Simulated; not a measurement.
# Quasiparticle gap of AlN (honeycomb monolayer)

Aim: the quasiparticle gap of AlN (honeycomb monolayer), starting from PBEsol.

Method: PBEsol, then G0W0 on it, plane waves, PAW.

### Step 1. Set-up

The cell holds 2 atoms: 1 Al and 1 N. Cell: a = 3.110 Å, b = 3.110 Å, c = 23.200 Å, α = 90.0°, β = 90.0°, γ = 120.0°. Vacuum lies along c.

Coordinates:

```cif
data_structure
_symmetry_space_group_name_H-M 'P 1'
_symmetry_Int_Tables_number 1
_cell_length_a 3.1095
_cell_length_b 3.1095
_cell_length_c 23.2000
_cell_angle_alpha 90.000
_cell_angle_beta 90.000
_cell_angle_gamma 120.000
_cell_volume 194.27
loop_
_atom_site_label
_atom_site_type_symbol
_atom_site_fract_x
_atom_site_fract_y
_atom_site_fract_z
_atom_site_occupancy
Al1 Al 0.33333 0.66667 0.50000 1
N2 N 0.66667 0.33333 0.50000 1
```

The structure was relaxed with PBEsol-D3(BJ). The runs that relaxed it are not among those shown. The Coulomb interaction is cut off across the vacuum.

The logs state that the PAW files were generated under PBE.

### Step 2. The PBEsol band structure

Levels along a band path and on the mesh show where this functional puts the band edges.

This step: DFT, PBEsol, plane waves, PAW; PAW set soft_1.

Contents of input.yaml:

```yaml
crystal:
  lattice:
    - [3.1095289585, 0.0, 0.0]
    - [-1.5547644792, 2.6929310718, 0.0]
    - [0.0, 0.0, 23.2]
  atoms:
    - { symbol: Al, position: [0.3333333333, 0.6666666667, 0.5] }
    - { symbol: "N", position: [0.6666666667, 0.3333333333, 0.5] }
  periodic: [true, true, false]
kpoints:
  mp_grid: { grid: [9, 9, 1] }
  band_path:
    path:
      - [0, 0, 0]
      - [0.5, 0, 0]
      - [0.3333333333333, 0.3333333333333, 0]
      - [0, 0, 0]
    npoints: 10
hamiltonian:
  xc: pbesol
  pseudopotentials: { kind: paw, paw: { folder: soft_1 }, xc_functional: pbe }
scf:
  occupations: { method: fermi_dirac, width: 0.02 }
  n_extra_bands: 4
output:
  eigenvalues: true
  write_density: true
  write_potential: true
  elf: true
  volumetric_format: npy
```

Launch:

```console
$ dft run input.yaml --threads 8 --pin off --max-ram 17510MiB --backend cpu --events-out ev --progress --plain --runs-dir out
```

Numbers of over 12 decimals in the logs are rounded to 6 here.

Log:

```text
scf.n_extra_bands = 4 over 4 filled bands (N_el = 8.0): the run solves 8 bands
Engine: dft, aarch64-unknown-linux-gnu
Pseudopotentials: kind: paw
Pseudopotential: Al, paw, valence charge 3, recommended cutoff 420 eV (normal), soft_1/Al.paw
Pseudopotential: N, paw, valence charge 5, recommended cutoff 420 eV (normal), soft_1/N.paw
Functional definition: PBEsol
  exchange = pbesol_x
  correlation = pbesol_c
Crystal: 2 atoms, lattice volume = 194.271 Å³
Basis set: ecut = 420 eV, 3761 PW (Γ)
Bands: 8, of which v1, the nominal top of the filled ones, is band 4 counted from 1 (3 counted from 0)
Symmetry: 12 space group operations
Space group: P-6m2 (ITA 187), of the structure as read, at distance tolerance 5.8e-5 Å
k-points: 12 of 81 (time reversal used)
Non-local potential: Al, projectors of the file, l = 0: 2, l = 1: 2, l = 2: 1
Non-local potential: N, projectors of the file, l = 0: 2, l = 1: 2, l = 2: 1
PAW form: soft (Blöchl's): semilocal exchange-correlation on the pseudo side does not see the compensation charge
PAW frozen core: Al, regenerated for the run's functional, and the local potential with it (the file was generated under x = pbe(κ = 0.804, μ = 0.219515), c = pbe(β = 0.066725))
PAW frozen core: N, regenerated for the run's functional, and the local potential with it (the file was generated under x = pbe(κ = 0.804, μ = 0.219515), c = pbe(β = 0.066725))
PAW one-centre angular grid: Al, 110 points (default); XC on 64 Gauss nodes
PAW one-centre angular grid: N, 110 points (default); XC on 64 Gauss nodes
Initial density: superposition of atomic densities (neutral atoms: chi_scale 0, normalization atom)
Initial wavefunctions: pseudopotential atomic-orbital guess
Functional: x = pbesol(κ = 0.804, μ = 0.123457), c = pbesol(β = 0.046)
SCF iter   1: F=—  HF=-908.533042 eV  |F-HF|=—  |Δ(HF+E_count)|=         —  Δρ=6.66e-2  dr2=1.21e1  ethr=3.10e-3  ⟨swp⟩=10.7  Hψ=1251  notcnv=0
preconditioner: auto → none  [insulator: Δε(μ)=6.087 eV  Ē_g=15.243 eV  σ=0.020 eV  W_gap=1.00  n_scr=10 (ndim 8)  ℏωp=7.5 eV  f_vac=0.744  D(μ)=0.00/eV (n_scr^D=0)  ε∞_Penn≈1.2]
SCF iter   2: F=—  HF=-905.676149 eV  |F-HF|=—  |Δ(HF+E_count)|=    2.86e0  Δρ=4.66e-2  dr2=3.23e0  ethr=3.10e-3  ⟨swp⟩=5.0  Hψ=439  notcnv=0
SCF iter   3: F=—  HF=-904.814217 eV  |F-HF|=—  |Δ(HF+E_count)|=   8.62e-1  Δρ=1.04e-2  dr2=1.55e-1  ethr=3.10e-3  ⟨swp⟩=3.3  Hψ=314  notcnv=0
SCF iter   4: F=—  HF=-904.772629 eV  |F-HF|=—  |Δ(HF+E_count)|=   4.16e-2  Δρ=2.48e-3  dr2=2.07e-2  ethr=1.93e-3  ⟨swp⟩=4.7  Hψ=280  notcnv=0
SCF iter   5: F=—  HF=-904.766659 eV  |F-HF|=—  |Δ(HF+E_count)|=   5.97e-3  Δρ=8.95e-4  dr2=2.69e-3  ethr=2.59e-4  ⟨swp⟩=3.4  Hψ=234  notcnv=0
SCF iter   6: F=—  HF=-904.765884 eV  |F-HF|=—  |Δ(HF+E_count)|=   7.75e-4  Δρ=8.73e-5  dr2=1.17e-5  ethr=3.36e-5  ⟨swp⟩=4.1  Hψ=216  notcnv=0
SCF iter   7: F=—  HF=-904.765881 eV  |F-HF|=—  |Δ(HF+E_count)|=   3.41e-6  Δρ=4.21e-5  dr2=4.96e-6  ethr=1.46e-7  ⟨swp⟩=3.2  Hψ=181  notcnv=0
SCF iter   8: F=-904.765879 eV  HF=-904.765879 eV  |F-HF|=3.19e-9  |Δ(HF+E_count)|=   1.23e-6  Δρ=1.50e-6  dr2=7.40e-9  ethr=1.25e-9  ⟨swp⟩=5.7  Hψ=792  notcnv=0
SCF 1 converged in 8 iterations: F = -904.765879 eV  dr2 = 7.40e-9
  greatest PAW one-centre occupation: 0.790 electrons in one spin orbital (limit 2), on the N atom at site 1 (counted from 0), in its partial waves of l = 0
NSCF: frozen V_eff on 31 k-points
WARN: The output density's exchange-correlation potential varies sharply where the density is thin. Do not read a vacuum level from v_tot or v_xc, or from such a field of the output density. On a cell that repeats whose density bears no net charge and no dipole along the vacuum's axis use v_es (v_loc + v_h of the components); under efield.dipole_correction with no amplitude use v_es + v_field, which holds any externa [...]
SCF converged after 8 iterations
Free energy (F): -904.765879 eV
Harris-Foulkes:  -904.765879 eV  (|F-HF|=3.19e-9)
Internal energy: -904.765879 eV  (E = F + TS)
E sigma→0 (E₀):  -904.765879 eV
Fermi energy:    -3.914756 eV
--- Per-component energies (eV) ---
  E_band       = -81.066770
  E_kinetic    = 153.027156
  E_local      = -3835.035439  (includes V_loc(G=0)·N_el)
  E_nonlocal   = 45.562270
  E_hartree    = 1841.862114
  E_xc         = -96.239936
  E_vxc        = -104.085465  (∫ρ·V_xc dr)
  E_paw        = -580.515707  (= ΣΔE_a)
  E_vpaw       = -24.263921  (= ΣTr[D̂ρ^β])
  E_aug_tail   = 0.000850  (compensation charges beyond the density's cutoff)
  E_ewald      = 1566.525575
  E_core_change = 0.047238  (= ΣΔE_core)
  E_smearing   = -0.000000  (= −TS)
  E_closure    = -0.000000  (closes the sum)
  Σ components = -904.765879   (vs F -904.765879, Δ=0.00e0)
--- Band table (eV; the first three rows and the last of 12) ---
  k-point 0: bands = ["-19.0815", "-7.7204", "-6.1062", "-6.1062", "-2.4254", "-0.3917 (-0.3990°)", "0.1947", "0.7033"]
  k-point 1: bands = ["-18.9464", "-7.5498", "-6.7548", "-6.2040", "-1.9874", "-0.1932 (-0.1986°)", "0.4799", "0.9187"]
  k-point 2: bands = ["-18.5747", "-8.0730", "-7.0669", "-6.4368", "-1.0715", "0.2874 (0.2862°)", "1.2708", "1.5223"]
  k-point 11: bands = ["-17.4474", "-9.2447", "-9.0762", "-5.4180", "0.6531", "2.7722", "2.8607", "3.7446"]
  ° read free of the cell's end (the report's vacuum.weakly_bound_levels)
```

The job ended after 1.2 s (8 threads of Arm Neoverse V1, shared host; peak memory 0.47 GiB).

Numbers from this step:

- filled bands: 4
- gap: 2.993 eV
- valence top at: K
- conduction bottom at: Γ
- least direct gap: 3.681 eV
- cell height: 23.2 Å
- thickness between outer atoms: 0 Å
- ionisation potential (top face): 5.418 eV
- electron affinity (top face): 2.425 eV

Over mesh and path the gap is 2.993 eV, from k = (0.333, 0.333, 0.000) to k = Γ. The least direct gap found is 3.681 eV, at k = Γ. The program's warnings for this run: xc potential rough in thin density.

Electronic bands along the path, in eV, zero at the top of the highest nominally filled band; v1 is the highest filled band, c1 the lowest empty one:

```csv
point,v4,v3,v2,v1,c1,c2,c3,c4
Γ,-13.66,-2.30,-0.69,-0.69,2.99,5.03,5.61,6.12
halfway,-13.04,-3.00,-1.49,-1.08,4.61,5.81,6.95,7.14
M,-12.23,-4.87,-1.43,-0.30,5.33,6.19,8.40,9.71
halfway,-12.14,-4.58,-2.35,-0.17,5.63,7.21,8.63,9.33
K,-12.03,-3.83,-3.66,0.00,6.07,8.19,8.28,9.16
halfway,-12.86,-3.26,-1.52,-1.25,5.10,5.94,7.41,7.48
Γ,-13.66,-2.30,-0.69,-0.69,2.99,5.03,5.61,6.12
```

The electronic bands as a text plot (rows in eV, shown from -8.0 to 6.1 only):

```
    5.8 |+++++  ++++++++++         ++++++++++++++++++++++  ++++++
    5.2 |+++++++    ++    +++++++++                 ++   ++++++++
    4.7 |         ++                                  +++
    4.1 |       ++                                       ++
    3.5 |   ++++                                           ++
    2.9 |+++                                                 ++++
    2.3 |
    1.7 |
    1.1 |
    0.5 |
   -0.1 |                   *******************
   -0.6 |*******      ******                   *****       ******
   -1.2 |   **  ***************                     *********
   -1.8 |     ****             ****               **  *****
   -2.4 |*****  **                 **          ***    ***  ******
   -3.0 |         **                 ***     **     **
   -3.6 |           **                  *****     **
   -4.2 |             **            *****  *******
   -4.8 |               ************
   -5.4 |
   -5.9 |
   -6.5 |
   -7.1 |
   -7.7 |
         Γ                   M           K                      Γ
```

Electrostatic potential energy in the ca plane at fractional y = 0.333, with atoms of N within 0.2 Å of it. With pseudopotentials it is smooth inside the atoms' cores, unlike the true potential.

Values in eV, 5 rows by 16 columns, each cell a mean:
```
  0   0   0   0   0   0   0  -5 -11   0   0   0   0   0   0   0
  0   0   0   0   0   0   0  -9 -15   0   0   0   0   0   0   0
  0   0   0   0   0   0   0  -6 -11   0   0   0   0   0   0   0
  0   0   0   0   0   0  -1  -6 -10  -2   0   0   0   0   0   0
  0   0   0   0   0   0  -1  -6 -10  -2   0   0   0   0   0   0
```
Columns run along c (16.0 Å, from fractional 0.16 to 0.84 of the cell; values clipped at the 3rd and 97th percentile), rows up along a (3.1 Å). Atoms in or near the plane, at fractional coordinates: N at (0.50, 0.67).

Valence density in the ca plane at fractional y = 0.333, with atoms of N within 0.2 Å of it. It is the smooth field of the valence electrons, not physical close to the nuclei.

Ten steps, logarithmic in the rise over the least value, from '0' (0.0 e/Å³) to '9' (3.4 e/Å³), each cell a mean:
```
00000000000000000013567653100000000000000000
00000000000000000024689964200000000000000000
00000000000000000024799974210000000000000000
00000000000000000023689864200000000000000000
00000000000000000013567653100000000000000000
00000000000000000012344432100000000000000000
00000000000000000012333332100000000000000000
00000000000000000012345432100000000000000000
```
Columns run along c (16.0 Å, from fractional 0.16 to 0.84 of the cell), rows up along a (3.1 Å). Atoms in or near the plane, at fractional coordinates: N at (0.50, 0.67).

### Step 3. The quasiparticle correction

G0W0 replaces the xc potential by a self-energy built once from the orbitals of the start. Levels are corrected in the window of bands that the input names, at points of the mesh.

This step: G0W0 on PBEsol, plane waves, PAW; PAW set soft_1.

input.yaml, the sections that differ from step 2:

```yaml
kpoints:
  mp_grid: { grid: [6, 6, 1] }
scf:
  occupations: { method: fixed }
  convergence: { dr2_threshold: 1.0e-10 }
gw:
  n_empty_bands: 286
  ecut_chi: 75.0
  qp_bands: [v2, c2]
  qp_kpoints: band_edges
  screening: { model: contour_deformation }
# crystal, hamiltonian: as in step 2
# output: removed
```

Log:

```text
[...]
Crystal: 2 atoms, lattice volume = 194.271 Å³
Basis set: ecut = 420 eV, 3761 PW (Γ)
Bands: 8, of which v1, the nominal top of the filled ones, is band 4 counted from 1 (3 counted from 0)
[... 1 set-up line as in the run before ...]
[...]
k-points: 7 of 36 (time reversal used)
[...]
SCF iter   1: F=—  HF=-908.532734 eV  |F-HF|=—  |Δ(HF+E_count)|=         —  Δρ=6.67e-2  dr2=1.21e1  ethr=3.10e-3  ⟨swp⟩=6.4  Hψ=462  notcnv=0  defer=14
[...]
SCF iter  10: F=-904.765119 eV  HF=-904.765119 eV  |F-HF|=3.13e-11  |Δ(HF+E_count)|=  2.14e-10  Δρ=1.81e-7  dr2=5.86e-11  ethr=1.25e-12  ⟨swp⟩=9.3  Hψ=454  notcnv=0
SCF 1 converged in 10 iterations: F = -904.765119 eV  dr2 = 5.86e-11
[...]
NSCF: frozen V_eff on 7 k-points
G₀W₀ screening: q 1/7
[... further progress lines ...]
SCF converged after 10 iterations
Free energy (F): -904.765119 eV
[...]
Internal energy: -904.765119 eV  (E = F + TS)
E sigma→0 (E₀):  -904.765119 eV
Fermi energy:    -5.416814 eV
[...]
--- Band table (eV; the first three rows and the last of 7) ---
[...]
° read free of the cell's end (the report's vacuum.weakly_bound_levels)
--- G₀W₀: contour deformation, 6 samples at zero and on the imaginary axis and 3 off it, 36 q-points, 286 empty bands' worth ---
  eigenvalues of the whole cell's RPA ε∞ on this k-mesh (on a slab, of 1 + 4πα/V) = 1.1054, 1.4678, 1.4678; static W/v taken at q = 0 is 0.792363
  gw.qp_kpoints: band_edges: 7 of 7 stored k-points solved, in 1 pass; an edge of the gap read off the rows below is read off those points alone
    ik  band        ε_KS         Σx   Σc(E_QP)       V_xc       Z   E_QP_lin       E_QP  E_QP is
     0     3     -6.1047   -22.1607     3.1236   -17.7751  0.7711    -7.3945    -7.3667  root
     0     4     -6.1047   -22.1607     3.1236   -17.7751  0.7711    -7.3945    -7.3667  root
     0     5     -2.4249    -4.3997    -2.3096    -7.7543  0.8515    -1.3667    -1.3798  root
     0     6     -0.3914    -1.6664    -1.0737    -3.2698  0.9068     0.1408     0.1382  root
     1     3     -7.3421   -17.2776     2.8585   -12.8037  0.7566    -9.0284    -8.9575  root
     1     4     -6.3095   -22.0969     3.1627   -17.6370  0.7695    -7.6370    -7.6066  root
     1     5     -1.5615    -4.2195    -2.2229    -7.4821  0.8500    -0.5079    -0.5218  root
     1     6      0.0328    -2.3125    -1.3397    -4.3410  0.8881     0.7271     0.7216  root
     2     3     -6.6785   -22.0203     3.2438   -17.4214  0.7666    -8.0686    -8.0335  root
     2     4     -6.3856   -18.0628     2.6615   -13.8971  0.7657    -7.9396    -7.8898  root
     2     5     -0.0090    -4.1060    -2.6406    -7.9043  0.8372     1.1703     1.1487  root
     2     6      0.4416    -4.5819    -2.6090    -8.4127  0.8276     1.6893     1.6634  root
     3     3     -6.8465   -21.9963     3.2822   -17.3354  0.7653    -8.2623    -8.2252  root
     3     4     -5.7162   -19.1125     2.6352   -15.0799  0.7681    -7.1520    -7.1136  root
     3     5     -0.0893    -3.7490    -2.9579    -7.9106  0.8321     1.1376     1.1143  root
     3     6      0.7761    -5.2606    -3.3479   -10.0443  0.8217     2.2479     2.2120  root
     4     3     -6.9347   -21.6740     3.2423   -17.0528  0.7647    -8.3520    -8.3137  root
     4     4     -6.6657   -17.7631     2.7045   -13.5164  0.7636    -8.2635    -8.2078  root
     4     5     -0.3190    -3.7844    -2.3642    -7.2123  0.8443     0.7619     0.7447  root
     4     6      0.5249    -4.1184    -2.2120    -7.4274  0.8400     1.6413     1.6218  root
     5     3     -7.6627   -21.2621     3.3642   -16.4483  0.7575    -9.1604    -9.1123  root
     5     4     -5.7621   -18.9324     2.6111   -14.9157  0.7685    -7.2069    -7.1678  root
     5     5      0.3317    -4.1873    -2.9939    -8.4285  0.8242     1.6056     1.5788  root
     5     6      1.4278    -4.5334    -3.0533    -8.8609  0.8145     2.7371     2.7019  root
     6     3     -9.0750   -20.3524     3.7107   -15.1012  0.7373   -10.6940   -10.6155  root
     6     4     -5.4168   -19.5313     2.6030   -15.5873  0.7691    -6.7912    -6.7579  root
     6     5      0.6535    -3.9536    -3.2974    -8.5062  0.8161     1.9369     1.9087  root
     6     6      2.7730    -5.2223    -3.7289   -10.3009  0.7669     4.1898     4.1227  root
```

Wall time 27 s (8 threads); peak memory 2.7 GiB.

Numbers from this step:

| Property | Result |
| --- | --- |
| bands summed | 290 |
| plane waves in the screening matrix | 273 |
| q-points in the mesh | 36 |
| G0W0 gap over the corrected points | 5.378 eV |
| k of the valence top | 0.3333, 0.3333, 0 |
| k of the conduction bottom | 0, 0, 0 |
| starting gap on the mesh | 2.992 eV |
| Z at the valence top | 0.7691 |
| Z at the conduction bottom | 0.8515 |
| least direct G0W0 gap over the corrected points | 5.987 eV |

Over all 7 irreducible mesh points the G0W0 gap is 5.378 eV, from k = (0.333, 0.333, 0.000) to k = Γ. The PBEsol gap of this run on the mesh is 2.992 eV. The two states that bound the G0W0 gap lie that far apart at the start, so the correction of the gap is 5.378 − 2.992 = +2.386 eV. The start of this run differs from the step before in mesh (9×9×1 and 6×6×1).

Labels follow the order of the start: v1 is the top filled band, c1 the lowest empty one; levels that stay degenerate share a row, the window can cut a multiplet, doubted levels are not marked in this list, bands outside the window were not corrected, and the list may be a part of the corrected levels. Levels before and after the correction, in eV, zero at the valence-band top of each column:

```csv
,conduction bottom,valence top
Kohn-Sham,2.99,0.00
G0W0,5.38,0.00
```

```csv
,level,occupation,energy (eV)
Kohn-Sham,Γ v2-v1,2,-0.688
Kohn-Sham,Γ c1,0,2.992
Kohn-Sham,Γ c2,0,5.025
Kohn-Sham,(0.333 0.333 0) v2,2,-3.658
Kohn-Sham,(0.333 0.333 0) v1,2,0.000
Kohn-Sham,(0.333 0.333 0) c1,0,6.070
Kohn-Sham,(0.333 0.333 0) c2,0,8.190
G0W0,Γ v2-v1,2,-0.609
G0W0,Γ c1,0,5.378
G0W0,Γ c2,0,6.896
G0W0,(0.333 0.333 0) v2,2,-3.858
G0W0,(0.333 0.333 0) v1,2,0.000
G0W0,(0.333 0.333 0) c1,0,8.667
G0W0,(0.333 0.333 0) c2,0,10.881
```

The parts of the quasiparticle energy for the two states that bound the G0W0 gap, in eV on the run's own scale (QP = start + Σx + Σc − Vxc, with Σc at the quasiparticle energy):

```csv
edge,k,band,start,Σx,Σc,Vxc,Z,QP
valence top,"(0.333, 0.333, 0.000)",4,−5.417,−19.531,2.603,−15.587,0.769,−6.758
conduction bottom,Γ,5,−2.425,−4.400,−2.310,−7.754,0.852,−1.380
```

### Step 4. Side by side

Each gap is the least one over the points named; times are wall times on shared hosts, not benchmarks. A G0W0 time includes the run's own self-consistent start. Rows marked * are further runs, not shown as steps, whose inputs differ from the G0W0 step on the same start in the columns given; solver thresholds can differ too.

```csv
level,mesh,"files, cutoff","bands summed, screening",points,gap (eV),valence top,conduction bottom,least direct gap (eV),time
PBEsol,9×9×1,"soft_1 PAW, 420 eV",-,mesh and path,2.993,"(0.333, 0.333, 0.000)",Γ,3.681,1.2 s
G0W0@PBEsol*,6×6×1,"soft_1 PAW, 420 eV","119, 41 eV",all 7 irreducible mesh points,5.142,"(0.333, 0.333, 0.000)",Γ,5.712,6.1 s
G0W0@PBEsol,6×6×1,"soft_1 PAW, 420 eV","290, 75 eV",all 7 irreducible mesh points,5.378,"(0.333, 0.333, 0.000)",Γ,5.987,27 s
```

### Step 5. What came out

```yaml
pbesol_gap_over_mesh_and_path: 2.993 eV, from k = (0.333, 0.333, 0.000) to k = Γ
g0w0_pbesol_gap_over_all_7_irreducible_mesh_points: 5.378 eV, from k = (0.333, 0.333, 0.000) to k = Γ
gw_settings: 6×6×1 mesh, 286 empty bands, screening to 75 eV, PAW set soft_1 files
known_limits: finite bands, screening cutoff and k mesh; no spin-orbit coupling in G0W0
```

**Reading.** Over all 7 irreducible mesh points the G0W0 gap is 5.378 eV, from k = (0.333, 0.333, 0.000) to k = Γ. The PBEsol gap of this run on the mesh is 2.992 eV. The two states that bound the G0W0 gap lie that far apart at the start, so the correction of the gap is 5.378 − 2.992 = +2.386 eV. The valence state moves by −6.758 − (−5.417) = −1.341 eV and the conduction state by −1.380 − (−2.425) = +1.045 eV, on the run's own scale; with 119 bands the edge states move by −1.097 and +1.053 eV, so the split between the edges depends on the bands and cutoff. Both edges that PBEsol shows over mesh and path lie at k points where levels were corrected. Levels at other points were not corrected, so a lower G0W0 gap elsewhere in the zone is not ruled out. From 119 bands and 41 eV to 290 bands and 75 eV the gap moves by 5.378 − 5.142 = +0.236 eV; bands and screening cutoff rise together, so their parts are not told apart. Two runs can't test a law of convergence, so the limit is not known. The G0W0 runs are scalar-relativistic. No pair of G0W0 runs that differ in the mesh alone is shown (6×6×1 is a supercell whose nearest images lie 19 Å apart), so the error from the mesh is not known here. G0W0 is shown with one set of atomic data (soft_1 PAW), so the error from the files is not known here.

[Paths, hosts, dates, memory and timing lines, banners, echoed tables and standing remarks are left out of the program output.]

[Logs are printed without paths, hosts, clocks, repeated set-up lines and the standing remarks that a program may print on its own settings, such as how far it seeks lower states.]

[Runs of the session that timed out or met a known fault of the program may be left out.]

[Cells called generated may have been cut or substituted from an entry of the Crystallography Open Database or the Materials Project.]

[Hosts, paths, dates, database ids (printed as entryN), source tags and the programs' standing remarks are cut or masked in the printed files.]
